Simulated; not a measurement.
# Zn/BN/Cu: the effect of an inserted layer, part 2 of 6

The clean Zn/BN/Cu junction against two with a changed interface. The lower electrode is Zn hcp(0001), the upper one Cu fcc(111); the barrier is BN zinc blende(111) (whole bilayers). In the first transport cell, after relaxation, the nearest pair of electrode and barrier is Zn–N at 2.06 Å, along the normal, at the lower face and Cu–B at 2.48 Å, at a slant, at the upper one. Added layers are forced onto the same net, whatever their own spacing. All share a net of side 2.613 Å, which strains the lower electrode by -1.8 %, the upper one by +1.8 % and the barrier by +1.8 %, against typed lattice constants near PBE's. The first steps treat the bulk electrodes alone.

PBE DFT, plane waves, PAW files (the session's first sound run).

So far. Step 3 (Layer spacing of the electrode, 3 atoms, electrode Cu …): Little changed from the start: no atom moved by 0.005 Å and no cell edge by 0.1 %.

**4. Relaxation, 16 atoms**

System of this step: Zn/BN/Cu. The cell holds 16 atoms: 4 Zn, 4 N, 4 B and 4 Cu. Cell: a = 2.613 Å, b = 2.613 Å, c = 40.045 Å, α = 90.0°, β = 90.0°, γ = 120.0°. Vacuum lies along c.

Tunnelling depends exponentially on distance, so the interfaces are relaxed first. A short slab in vacuum serves: only the barrier and the layers next to it are taken over, and later cells can add or drop layers in the barrier's middle. The dipole correction removes the field that unlike faces would set up across the vacuum.

Contents of input.yaml:

```yaml
crystal:
  lattice:
    - [2.613, 0.0, 0.0]
    - [-1.3065, 2.2629243801, 0.0]
    - [0.0, 0.0, 40.0454120093]
  atoms:
    - { symbol: Zn, position: [0.0, 0.0, 0.1997731974] }
    - { symbol: Zn, position: [0.33333333, 0.66666667, 0.2623424586] }
    - { symbol: Zn, position: [0.0, 0.0, 0.3249117198] }
    - { symbol: Zn, position: [0.33333333, 0.66666667, 0.3874809809] }
    - { symbol: "N", position: [0.33333333, 0.66666667, 0.4369248473] }
    - { symbol: B, position: [0.66666667, 0.33333333, 0.4498437718] }
    - { symbol: "N", position: [0.66666667, 0.33333333, 0.4886005452] }
    - { symbol: B, position: [0.0, 0.0, 0.5015194697] }
    - { symbol: "N", position: [0.0, 0.0, 0.5402762432] }
    - { symbol: B, position: [0.33333333, 0.66666667, 0.5531951676] }
    - { symbol: "N", position: [0.33333333, 0.66666667, 0.5919519411] }
    - { symbol: B, position: [0.66666667, 0.33333333, 0.6048708656] }
    - { symbol: Cu, position: [0.0, 0.0, 0.6451997087] }
    - { symbol: Cu, position: [0.33333333, 0.66666667, 0.6968754067] }
    - { symbol: Cu, position: [0.66666667, 0.33333333, 0.7485511046] }
    - { symbol: Cu, position: [0.0, 0.0, 0.8002268026] }
kpoints:
  mp_grid: { grid: [12, 12, 1] }
scf:
  occupations: { method: fermi_dirac, width: 0.1 }
  max_iter: 150
hamiltonian:
  xc: pbe
efield:
  axis: 3
  dipole_correction: true
relax:
  f_tol: 0.04
  max_steps: 60
output:
  forces: true
```

Started as:

```console
$ dft run input.yaml --threads 4 --pin off --max-ram 12288MiB --backend cpu --events-out ev --progress --plain --runs-dir out
```

Numbers of over 12 decimals in the logs are rounded to 6 here.

What it wrote:

```text
[...]
Crystal: 16 atoms, lattice volume = 236.789 Å³
Basis set: ecut = 420 eV, 4735 PW (Γ), exchange–correlation on 36×36×540 points (8 copies of the dense FFT grid, shifted against one another)
Bands: 94, of which v1, the nominal top of the filled ones, is band 78 counted from 1 (77 counted from 0)
Symmetry: 6 space group operations
[...]
k-points: 19 of 144 (time reversal used)
[...]
SCF iter   1: F=—  HF=-41942.982551 eV  |F-HF|=—  |Δ(HF+E_count)|=         —  Δρ=1.60e-2  dr2=3.42e1  ethr=1.77e-3  p=-0.050 e·Å  D=-3.83e-2 V/Å  ΔV_dip=1.53 eV  dr2_dipole=3.01e1  V_vac-E_F(+/−)=5.16/3.63 eV  ⟨swp⟩=9.3  Hψ=8777  notcnv=0  defer=79
efield: sawtooth ramp at fractional position 0.9500 (placed from the atoms, in the widest stretch of the axis that holds none; the zero of the levels goes with the place), width 0.1000; the density the first Hamiltonian is built on has a dipole p = -0.050 e·Å; the dipole correction subtracts the counter field D = -3.83e-2 V/Å, which shifts the + side's vacuum level by +1.53 eV against the − side's; the planar-averaged density in the ramp window peaks in size at 1.3e-4 e/Å³
[...]
SCF iter   2: F=—  HF=-41942.606267 eV  |F-HF|=—  |Δ(HF+E_count)|=   3.76e-1  Δρ=6.98e-3  dr2=1.07e0  ethr=1.77e-3  p=-0.023 e·Å  D=-1.75e-2 V/Å  ΔV_dip=0.70 eV  dr2_dipole=1.47e-1  V_vac-E_F(+/−)=4.87/4.17 eV  ⟨swp⟩=2.6  Hψ=2301  notcnv=0  defer=115
[...]
SCF iter   9: F=-41942.558543 eV  HF=-41942.558545 eV  |F-HF|=1.89e-6  |Δ(HF+E_count)|=   1.66e-5  Δρ=3.98e-5  dr2=1.07e-5  ethr=2.56e-8  p=-0.023 e·Å  D=-1.78e-2 V/Å  ΔV_dip=0.71 eV  dr2_dipole=8.05e-8  V_vac-E_F(+/−)=4.77/4.06 eV  ⟨swp⟩=4.8  Hψ=6639  notcnv=0
SCF 1 converged in 9 iterations: F = -41942.558543 eV  dr2 = 1.07e-5
[...]
relax step   1: F+E_penalty+E_count = -41942.55854334 eV  Δ(F+E_penalty+E_count) = +0.000e0 eV  max|allowed force component| = 1.754e0 eV/Å  Δτ_max = 0.0000 Å  (9 SCF iters, dr2 threshold 4.00e-5 eV, accepted)
[...]
SCF iter   1: F=—  HF=-41942.916216 eV  |F-HF|=—  |Δ(HF+E_count)|=         —  Δρ=1.34e-2  dr2=4.57e-1  ethr=2.91e-4  p=-0.023 e·Å  D=-1.78e-2 V/Å  ΔV_dip=0.71 eV  dr2_dipole=1.40e-1  V_vac-E_F(+/−)=4.75/4.04 eV  ⟨swp⟩=1.3  Hψ=7420  notcnv=0  defer=89
efield: sawtooth ramp at fractional position 0.9500 (handed on by an earlier solve), width 0.1000; the density the first Hamiltonian is built on has a dipole p = -0.023 e·Å; the dipole correction subtracts the counter field D = -1.78e-2 V/Å, which shifts the + side's vacuum level by +0.71 eV against the − side's; the planar-averaged density in the ramp window peaks in size at 3.3e-5 e/Å³
[...]
SCF iter   2: F=—  HF=-41942.861945 eV  |F-HF|=—  |Δ(HF+E_count)|=   5.43e-2  Δρ=9.62e-3  dr2=2.11e-1  ethr=2.91e-4  p=-0.022 e·Å  D=-1.70e-2 V/Å  ΔV_dip=0.68 eV  dr2_dipole=6.56e-2  V_vac-E_F(+/−)=4.67/3.99 eV  ⟨swp⟩=2.1  Hψ=3258  notcnv=0  defer=89
[...]
SCF iter   9: F=-41942.822685 eV  HF=-41942.822686 eV  |F-HF|=1.38e-6  |Δ(HF+E_count)|=   1.97e-6  Δρ=2.69e-5  dr2=1.84e-6  ethr=2.75e-8  p=-0.025 e·Å  D=-1.89e-2 V/Å  ΔV_dip=0.76 eV  dr2_dipole=1.53e-7  V_vac-E_F(+/−)=4.74/3.98 eV  ⟨swp⟩=4.1  Hψ=5211  notcnv=0
SCF 2 converged in 9 iterations: F = -41942.822685 eV  dr2 = 1.84e-6
relax step   2: F+E_penalty+E_count = -41942.82268452 eV  Δ(F+E_penalty+E_count) = -2.641e-1 eV  max|allowed force component| = 1.121e0 eV/Å  Δτ_max = 0.1084 Å  (9 SCF iters, dr2 threshold 1.00e-4 eV, accepted)
SCF iter   1: F=—  HF=-41943.050751 eV  |F-HF|=—  |Δ(HF+E_count)|=         —  Δρ=1.16e-2  dr2=5.19e-1  ethr=1.98e-3  p=-0.025 e·Å  D=-1.89e-2 V/Å  ΔV_dip=0.76 eV  dr2_dipole=1.96e-2  V_vac-E_F(+/−)=4.69/3.93 eV  ⟨swp⟩=4.8  Hψ=5008  notcnv=0  defer=91
[...]
SCF iter   8: F=-41942.955908 eV  HF=-41942.955929 eV  |F-HF|=2.09e-5  |Δ(HF+E_count)|=   1.59e-6  Δρ=5.26e-5  dr2=1.53e-5  ethr=3.53e-8  p=-0.024 e·Å  D=-1.83e-2 V/Å  ΔV_dip=0.73 eV  dr2_dipole=8.14e-6  V_vac-E_F(+/−)=4.72/3.99 eV  ⟨swp⟩=4.3  Hψ=5935  notcnv=0
SCF 3 converged in 8 iterations: F = -41942.955908 eV  dr2 = 1.53e-5
relax step   3: F+E_penalty+E_count = -41942.95590785 eV  Δ(F+E_penalty+E_count) = -1.332e-1 eV  max|allowed force component| = 3.754e-1 eV/Å  Δτ_max = 0.1179 Å  (8 SCF iters, dr2 threshold 7.86e-5 eV, accepted)
[...]
relax step   4: F+E_penalty+E_count = -41942.95615996 eV  Δ(F+E_penalty+E_count) = -2.521e-4 eV  max|allowed force component| = 9.373e-1 eV/Å  Δτ_max = 0.1318 Å  (9 SCF iters, dr2 threshold 1.58e-5 eV, accepted)
[...]
relax step   5: F+E_penalty+E_count = -41942.98072736 eV  Δ(F+E_penalty+E_count) = -2.457e-2 eV  max|allowed force component| = 1.300e-1 eV/Å  Δτ_max = 0.0435 Å  (6 SCF iters, dr2 threshold 9.85e-5 eV, accepted)
SCF iter   1: F=—  HF=-41942.983492 eV  |F-HF|=—  |Δ(HF+E_count)|=         —  Δρ=1.52e-3  dr2=5.51e-3  ethr=9.08e-5  p=-0.023 e·Å  D=-1.77e-2 V/Å  ΔV_dip=0.71 eV  dr2_dipole=1.35e-3  V_vac-E_F(+/−)=4.72/4.01 eV  ⟨swp⟩=3.7  Hψ=3727  notcnv=0  defer=118
[...]
SCF iter  10: F=-41942.982114 eV  HF=-41942.982114 eV  |F-HF|=3.82e-9  |Δ(HF+E_count)|=   4.71e-8  Δρ=1.99e-6  dr2=1.80e-8  ethr=6.41e-11  p=-0.023 e·Å  D=-1.76e-2 V/Å  ΔV_dip=0.71 eV  dr2_dipole=9.33e-9  V_vac-E_F(+/−)=4.72/4.01 eV  ⟨swp⟩=4.6  Hψ=6365  notcnv=0
SCF 6 converged in 10 iterations: F = -41942.982114 eV  dr2 = 1.80e-8
relax step   6: F+E_penalty+E_count = -41942.98211352 eV  Δ(F+E_penalty+E_count) = -1.386e-3 eV  max|allowed force component| = 2.998e-2 eV/Å  Δτ_max = 0.0202 Å  (10 SCF iters, accepted)
SCF converged after 10 iterations
Free energy (F): -41942.982114 eV
[...]
Internal energy: -41942.873764 eV  (E = F + TS)
E sigma→0 (E₀):  -41942.927939 eV
Entropy (-TS):   -0.108349 eV (-6.772 meV/atom)
Fermi energy:    7.113510 eV
Dipole field:    D = -0.017725 V/Å  (p = -0.023194 e·Å, saw-weighted, corrected)
Work function:   Φ+ = 4.7219 eV   Φ− = 4.0121 eV
Levels:          The Fermi level and band energies are counted from a zero that moves with the ramp; work functions are not
[...]
--- Forces (eV/Å), atoms counted from 1 ---
  atom   1  Zn     0.00000000    -0.00000000    -0.00008627
  atom   2  Zn    -0.00000000     0.00000000    -0.00267648
  atom   3  Zn     0.00000000    -0.00000000    -0.00139491
  atom   4  Zn    -0.00000000     0.00000000    -0.01003713
  atom   5  N      0.00000000     0.00000000    -0.01065361
  atom   6  B      0.00000000    -0.00000000     0.00603568
  atom   7  N      0.00000000     0.00000000    -0.01217195
  atom   8  B      0.00000000    -0.00000000     0.01557580
  atom   9  N     -0.00000000     0.00000000    -0.00335697
  atom  10  B      0.00000000    -0.00000000    -0.00273669
  atom  11  N     -0.00000000     0.00000000     0.02998302
  atom  12  B      0.00000000    -0.00000000    -0.01449331
  atom  13  Cu    -0.00000000     0.00000000     0.00940681
  atom  14  Cu    -0.00000000     0.00000000    -0.00054351
  atom  15  Cu    -0.00000000    -0.00000000    -0.00062940
  atom  16  Cu     0.00000000    -0.00000000    -0.00210377
  max |Σ_I F_I| component: 1.17e-4 eV/Å
--- Relaxed structure (6 steps of the walk, 6 accepted, 0 SCFs on fresh bases) ---
  F+E_penalty+E_count = -41942.98211352 eV   max|allowed force component| = 2.998e-2 eV/Å
  atoms:
    - { symbol: Zn, position: [-1.60168410974301e-17, -2.9490299091605714e-17, 0.197581] }
    - { symbol: Zn, position: [0.333333, 0.666667, 0.260854] }
    - { symbol: Zn, position: [-1.7273116518856472e-17, -2.9490299091605714e-17, 0.323827] }
    - { symbol: Zn, position: [0.333333, 0.666667, 0.382914] }
    - { symbol: N, position: [0.333333, 0.666667, 0.434274] }
    - { symbol: B, position: [0.666667, 0.333333, 0.445454] }
    - { symbol: N, position: [0.666667, 0.333333, 0.486048] }
    - { symbol: B, position: [-1.4767168579900948e-17, -2.9490299091605727e-17, 0.498225] }
    - { symbol: N, position: [-1.6258233910787964e-17, -2.949029909160572e-17, 0.538297] }
    - { symbol: B, position: [0.333333, 0.666667, 0.550544] }
    - { symbol: N, position: [0.333333, 0.666667, 0.590749] }
    - { symbol: B, position: [0.666667, 0.333333, 0.603232] }
    - { symbol: Cu, position: [-2.6788440035771077e-17, -2.949029909160572e-17, 0.652503] }
    - { symbol: Cu, position: [0.333333, 0.666667, 0.704936] }
    - { symbol: Cu, position: [0.666667, 0.333333, 0.756072] }
[...]
```

Elapsed: 60 s, on 4 threads of Arm Neoverse V2, shared host; peak memory 0.97 GiB.

The steps of the relaxation:

```tsv
step	energy less that of the first step (eV)	largest force component (eV/Å)
1	0.0000	1.7536
2	-0.2641	1.1212
3	-0.3974	0.3754
4	-0.3976	0.9373
5	-0.4222	0.1300
6	-0.4236	0.0300
```

Forces are held to the 6 operations that the run works with; a distortion that breaks them can't arise in this run.

The atoms that moved most (Å):

```tsv
atom	dx	dy	dz	length
Cu14	0.000	0.000	0.323	0.323
Cu15	0.000	0.000	0.301	0.301
Cu13	0.000	0.000	0.292	0.292
Cu16	0.000	0.000	0.273	0.273
Zn4	0.000	0.000	-0.183	0.183
B6	0.000	0.000	-0.176	0.176
B8	0.000	0.000	-0.132	0.132
B10	0.000	0.000	-0.106	0.106
```

This step gave:

* free energy: -41942.9821 eV
* Fermi energy: 7.114 eV
* work function, upper face: 4.722 eV
* work function, lower face: 4.012 eV
* dipole moment: -0.02319 e·Å
* dipole field: -0.01772 V/Å

The largest force component on a free atom ends at 0.030 eV/Å. The work functions of the outer faces are 4.01 and 4.72 eV.

(Continued in part 3 of 6.)

[Logs are printed without paths, hosts, clocks, repeated set-up lines and the standing remarks that a program may print on its own settings, such as how far it seeks lower states.]

[Hosts, paths, dates, database ids (printed as entryN), source tags and the programs' standing remarks are cut or masked in the printed files.]
